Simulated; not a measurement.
# H-type WSSe bilayer (3R stacking) in a perpendicular field, part 4 of 4

Aim: how the H-type WSSe bilayer (3R stacking) screens a field along its normal, and what the field does to its bands. A positive field points along +c.

Plane-wave DFT, PBE-D4, built-in PAW (the session's first sound run).

So far. Step 20 (Same geometry, cutoff 420 eV, functional HSE06 (run 2)): The dipole is -0.121 e·Å. Step 22 (Response at this level): The induced dipole is that of a conductor 10.59 Å thick.

### Step 24. The same run with other settings

An input spoilt on purpose, to show how the run answers: it repeats the earlier run at 0.05 V/Å with basis.ecutwfc to 20 eV, and scf.max_iter set to 80.

Input file input.yaml:

```yaml
crystal:
  lattice:
    - [3.2188851267, 0.0, 0.0]
    - [-1.6094425634, 2.7876362916, 0.0]
    - [0.0, 0.0, 27.4804456202]
  atoms:
    - { symbol: Se, position: [0.3333333333, 0.6666666667, 0.3275056061] }
    - { symbol: W, position: [0.0, 0.0, 0.3900481114] }
    - { symbol: S, position: [0.3333333333, 0.6666666667, 0.4460661024] }
    - { symbol: Se, position: [0.6666666667, 0.3333333333, 0.5538910966] }
    - { symbol: W, position: [0.3333333333, 0.6666666667, 0.6163692891] }
    - { symbol: S, position: [0.6666666667, 0.3333333333, 0.6724943939] }
kpoints:
  mp_grid: { grid: [18, 18, 1] }
  band_path:
    path: [[0, 0, 0], [0.5, 0, 0], [0.33333333, 0.33333333, 0], [0, 0, 0]]
    npoints: 16
hamiltonian:
  xc: pbe
  dispersion: d4
scf:
  occupations: { method: fermi_dirac, width: 0.02585 }
  convergence: { dr2_threshold: 1.0e-10 }
  max_iter: 80
efield:
  axis: 3
  dipole_correction: true
  ramp_position: 0.97
  ramp_width: 0.06
  amplitude: 0.05
output:
  write_potential: true
  write_density: true
  volumetric_format: npy
basis:
  ecutwfc: "20 eV"
```

Command:

```bash
dft run input.yaml --threads 4 --pin off --max-ram 6144MiB --backend cpu --events-out ev --progress --plain --runs-dir out
```

Numbers of over 12 decimals in the logs are rounded to 6 here.

Output:

```text
Warning: basis.ecutwfc = 20 eV is below the records' recommended 420 eV, and the density's cutoff is lower with it unless basis.ecutrho_ratio is high enough to keep the records' density cutoff: compare with a run at a higher cutoff
Warning: basis.ecutrho_ratio 4 (ecutrho = 80 eV, dense FFT grid 8×8×45): the grid does not resolve the core-correction charge of W (measure 8.31 e/Å^2.5), S (8.02), Se (5.66); warned from 0.08. The energy and each atom's force then go with where the atoms sit on the grid: [figures from the program's tests cut] If this deck is also warned that a cutoff or its ratio is below what is recommended, mend that before anythi [...]
Engine: dft, aarch64-unknown-linux-gnu
Pseudopotentials: kind: paw
Pseudopotential: Se, paw, valence charge 16, recommended cutoff 420 eV (normal), Se.paw
Pseudopotential: W, paw, valence charge 14, recommended cutoff 420 eV (normal), W.paw
Pseudopotential: S, paw, valence charge 6, recommended cutoff 420 eV (normal), S.paw
Functional definition: PBE
  parameter kappa = 0.804
  parameter beta = 0.066725
  exchange = pbe_x(kappa = kappa, mu = beta*pi^2/3)
  correlation = pbe_c(beta = beta)
Crystal: 6 atoms, lattice volume = 246.584 Å³
Basis set: ecut = 20 eV, 39 PW (Γ)
Bands: 38, of which v1, the nominal top of the filled ones, is band 36 counted from 1 (35 counted from 0)
Symmetry: 6 space group operations
Space group: P3m1 (ITA 156), of the structure as read, at distance tolerance 6.3e-5 Å
k-points: 37 of 324 (time reversal used)
Non-local potential: Se, projectors of the file, l = 0: 2, l = 1: 2, l = 2: 3, l = 3: 1
Non-local potential: W, projectors of the file, l = 0: 3, l = 1: 2, l = 2: 2, l = 3: 1
Non-local potential: S, projectors of the file, l = 0: 2, l = 1: 2, l = 2: 2
PAW form: soft (Blöchl's): semilocal exchange-correlation on the pseudo side does not see the compensation charge
PAW one-centre angular grid: Se, 590 points (default); XC on 64 Gauss nodes
PAW one-centre angular grid: W, 590 points (default); XC on 64 Gauss nodes
PAW one-centre angular grid: S, 110 points (default); XC on 64 Gauss nodes
Initial density: superposition of atomic densities (neutral atoms: chi_scale 0, normalization atom, screened)
Initial wavefunctions: pseudopotential atomic-orbital guess
Functional: x = pbe(κ = 0.804, μ = 0.219515), c = pbe(β = 0.066725)
SCF iter   1: F=—  HF=-31148.910350 eV  |F-HF|=—  |Δ(HF+E_count)|=         —  Δρ=9.92e-1  dr2=2.29e4  ethr=3.10e-3  p=0.038 e·Å  D=2.76e-2 V/Å  ΔV_dip=-0.76 eV  dr2_dipole=2.08e2  V_vac-E_F(+/−)=-10.47/-10.96 eV  ⟨swp⟩=1.0  Hψ=1833  notcnv=0
[...]
SCF 1 converged in 35 iterations: F = -12965.524199 eV  dr2 = 4.70e-11
[...]
NSCF: frozen V_eff on 49 k-points
efield: sawtooth ramp at fractional position 0.9700 (kept from the solve that this one continues, or follows in the run), width 0.0600; the density the first Hamiltonian is built on has a dipole p = -0.910 e·Å; the dipole correction subtracts the counter field D = -6.68e-1 V/Å, which shifts the + side's vacuum level by +18.36 eV against the − side's; the planar-averaged density in the ramp window peaks in size at 3.7e-2 e/Å³
SCF converged after 35 iterations
Free energy (F): -12965.524199 eV
Harris-Foulkes:  -12965.524199 eV  (|F-HF|=1.09e-10)
Internal energy: -12965.523076 eV  (E = F + TS)
E sigma→0 (E₀):  -12965.523638 eV
Entropy (-TS):   -0.001122 eV (-0.187 meV/atom)
Fermi energy:    560.094264 eV
Dipole field:    D = -0.668092 V/Å  (p = -0.910416 e·Å, saw-weighted, corrected)
Work function:   not extracted (applied field tilts the vacuum); planar V_es + V_field profile in the machine report
Levels:          The Fermi level and band energies are counted from a zero that moves with the ramp; work functions are not
Vacuum region:   at the solve's end the planar-averaged density reaches 3.67e-2 e/Å³ inside the ramp window [0.9336, 0.0664] (bound 1e-5 e/Å³)
--- Per-component energies (eV) ---
  E_band       = -16420.814846
  E_kinetic    = 881.496565
  E_local      = -33104.940649  (includes V_loc(G=0)·N_el)
  E_nonlocal   = -10.368311
  E_hartree    = 8350.800880
  E_xc         = -915.415402
  E_vxc        = -852.041085  (∫ρ·V_xc dr)
  E_paw        = -21693.667904  (= ΣΔE_a)
  E_vpaw       = -30.204290  (= ΣTr[D̂ρ^β])
  E_aug_tail   = 14.624079  (compensation charges beyond the density's cutoff)
  E_efield     = 0.349641  (sawtooth field / dipole correction)
  E_vefield    = -20.982937  (∫n·V_field dr)
  E_ewald      = 33514.107699
  E_disp       = -2.509675  (pairwise vdW)
  E_smearing   = -0.001122  (= −TS)
  E_closure    = -0.000000  (closes the sum)
  Σ components = -12965.524199   (vs F -12965.524199, Δ=0.00e0)
--- Band table (eV; the first three rows and the last of 37) ---
  k-point 0: bands = [... 32 lower, 552.6559, 567.6416, 588.1304, 601.3390, 610.9055, 621.0656]
  k-point 1: bands = [... 32 lower, 610.9461, 612.0170, 612.1674, 621.1253, 624.7068, 625.3787]
  k-point 2: bands = [... 32 lower, 577.2191, 577.4834, 595.5549, 602.5849, 607.2422, 617.9442]
  k-point 36: bands = [... 32 lower, 446.2036, 520.7762, 521.0340, 521.3851, 566.7903, 566.7963]
Error: eigensolver failed: the Davidson search basis is rank-deficient: it holds 34 of the 38 directions that the solve needs, any cushion's among them. The seed, or a block that a restart re-seated, spans too few. Where the eigensolve works in less than double precision, `basis.precision: f64` with `scf.eigensolver.mixed_precision: false`, which together keep it in double, may avoid this. Where it works in double already, or that does not help, keep the deck and the log of this run, and report it to the developers of dft
```

Wall time 1.7 s (4 threads of Arm Neoverse V1, shared host); peak memory 0.26 GiB.

The run ended with an error after its SCF cycle had converged; no result of it is taken.

The program's message: “Error: eigensolver failed: the Davidson search basis is rank-deficient: it holds 34 of the 38 directions that the solve needs, any cushion's among them. The seed, or a block that a restart re-seated, …”

The fault put into the input: a cutoff far too low.

### Step 25. Outcome

```
gap without field                          : 1.07 eV
ionisation energy, upper face              : 5.63 eV
electron affinity, upper face              : 4.56 eV
step between the vacuum levels             : 1.31 eV
equivalent conductor thickness, atoms held : 10.8 Å
equivalent conductor thickness, LDA        : 10.8 Å
equivalent conductor thickness, PBE        : 10.8 Å
equivalent conductor thickness, r2SCAN     : 10.6 Å
equivalent conductor thickness, HSE06      : 10.6 Å
```

**Reading.** The induced dipole equals that of a perfect conductor 10.76 Å thick, while the outer atoms lie 9.48 Å apart; an out-of-plane ε follows only once a thickness t is chosen, by 1 − 1/ε = 10.76 Å / t. The two faces differ: the vacuum level above lies 1.31 eV higher than the one below. The gap goes from 1.07 eV to 0.87 eV at 0.3 V/Å. Across the functionals the thickness runs from 10.59 to 10.80 Å; those runs use a coarser k-mesh, so they are to be compared with each other. Semilocal functionals give gaps that are too small, and excitons are not included. Spin-orbit coupling is left out, which matters for the bands of elements this heavy.

[Logs are printed without paths, hosts, clocks, repeated set-up lines and the standing remarks that a program may print on its own settings, such as how far it seeks lower states.]

[Hosts, paths, dates, database ids (printed as entryN), source tags and the programs' standing remarks are cut or masked in the printed files.]

[Maps of the electrostatic potential energy from the program leave out the sawtooth potential of an applied field or a dipole correction, so their vacuum need not be flat; planar profiles and work functions include it.]
